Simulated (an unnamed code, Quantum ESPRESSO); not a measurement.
Entries from a set of simulations; values are calculated unless marked as measured.

```cif
data_lif
_symmetry_space_group_name_H-M 'Fm-3m'
_symmetry_Int_Tables_number 225
_cell_length_a 4.0090
_cell_length_b 4.0090
_cell_length_c 4.0090
_cell_angle_alpha 90.000
_cell_angle_beta 90.000
_cell_angle_gamma 90.000
_cell_volume 64.43
loop_
_atom_site_label
_atom_site_type_symbol
_atom_site_symmetry_multiplicity
_atom_site_Wyckoff_symbol
_atom_site_fract_x
_atom_site_fract_y
_atom_site_fract_z
_atom_site_occupancy
Li1 Li 4 a 0.00000 0.00000 0.00000 1
F1 F 4 b 0.00000 0.50000 0.00000 1
_calc_subject 'Complex bands of LiF, rock salt type, lattice constant set to 4.009 Å'
_calc_method 'plane-wave DFT, LDA, GBRV ultrasoft pseudopotentials (and 2 further levels or steps)'
_calc_program 'Quantum ESPRESSO 7.5 and the unnamed code'
_calc_settings_of_one_run 'cutoff 40 Ry, fixed occupations, nbnd 14, SCF threshold 1.00e-9 Ry, gbrv-lda-1.5 potentials, 8×8×6 k-mesh, mpi ranks 2, pools 2, omp threads 1'
_calc_notes 'The structure was built from a prototype and need not be the compound’s stable phase. A semilocal gap is too small, often by a third to a half and by more in narrow-gap crystals, so real barriers decay faster.'
_calc_gap_on_the_scf_mesh '8.94 eV'
_calc_smallest_kappa_at_mid_gap_among_the_four_k_points_at_1_over_2_0 '0.701 Å⁻¹'
_calc_peak_of_the_smallest_kappa_in_the_stop_band_at_the_zone_centre '0.958 Å⁻¹'
_calc_energy_of_the_peak_at_the_zone_centre_over_the_highest_filled_level '3.60 eV'
_calc_peak_at_the_zone_centre_by_dft '0.966 Å⁻¹'
```

Wall times in the study that this comes from, which may hold more runs than are used here (LDA, LiF, 4 atoms), on shared hosts:

| program | run | k-mesh | cutoff | hardware | wall time |
| --- | --- | --- | --- | --- | --- |
| unnamed code | SCF and transmission | 8×8×6 | 420 eV | 2 threads of Intel Xeon Platinum 8259CL at 2.50GHz (Skylake/Cascade Lake) | 5.8 s |

Each time is that of one step. Some steps read the files of earlier runs, which need not all be listed here.

[Logs are printed without paths, hosts, clocks, repeated set-up lines and the standing remarks that a program may print on its own settings, such as how far it seeks lower states.]

[Hosts, paths, dates, database ids (printed as entryN), source tags and the programs' standing remarks are cut or masked in the printed files.]

[Maps of the electrostatic potential energy from the unnamed code leave out the sawtooth potential of an applied field or a dipole correction, so their vacuum need not be flat; planar profiles and work functions include it.]
